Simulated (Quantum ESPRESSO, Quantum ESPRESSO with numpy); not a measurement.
Entries from a set of simulations; values are calculated unless marked as measured.

```
! title: Carriers in AlP
! method: DFT PBEsol, scalar-relativistic, plane waves, GBRV ultrasoft pseudopotentials
! program: Quantum ESPRESSO 7.5 and Quantum ESPRESSO with numpy post-processing
! settings of one run: cutoff 40 Ry, 8×8×8 k-mesh, fixed occupations, SCF threshold 1.00e-11 Ry
! cost: 6 runs, 31 s in all on 4 MPI ranks of Intel Xeon 6975P-C (Granite Rapids), shared host (the runs of this entry)
! notes: The structure was built from a prototype and need not be the compound’s stable phase. Semilocal functionals usually give gaps that are too small, and light masses that are too light along with them. Without spin–orbit coupling the valence top is threefold; the coupling would split off one band and change the heavy-hole masses.
! gap: 1.449 eV, indirect
! valence-band maximum: Γ
! conduction-band minimum: X
! electron masses (mₑ): 0.243, 0.243, 0.779
! electron valleys: 3
! hole masses along [100], from the top branch down (mₑ): 0.536, 0.536, 0.194
! hole masses along [111], from the top branch down (mₑ): 1.39, 1.39, 0.134
! Seebeck coefficient at 300 K, n-type 1e19 cm⁻³ (x, y, z): -258, -258, -258 µV/K
! Seebeck coefficient at 300 K, p-type 1e19 cm⁻³ (x, y, z): 409, 409, 409 µV/K
CELL_PARAMETERS angstrom
0.00000 2.73378 2.73378
2.73378 0.00000 2.73378
2.73378 2.73378 0.00000
ATOMIC_POSITIONS crystal
Al 0.00000 0.00000 0.00000
P 0.25000 0.25000 0.25000
```

[Launcher and loader lines and one remark on files are left out of these logs.]

[Logs are printed without paths, hosts, clocks, repeated set-up lines and the standing remarks that a program may print on its own settings, such as how far it seeks lower states.]

[Hosts, paths, dates, database ids (printed as entryN), source tags and the programs' standing remarks are cut or masked in the printed files.]
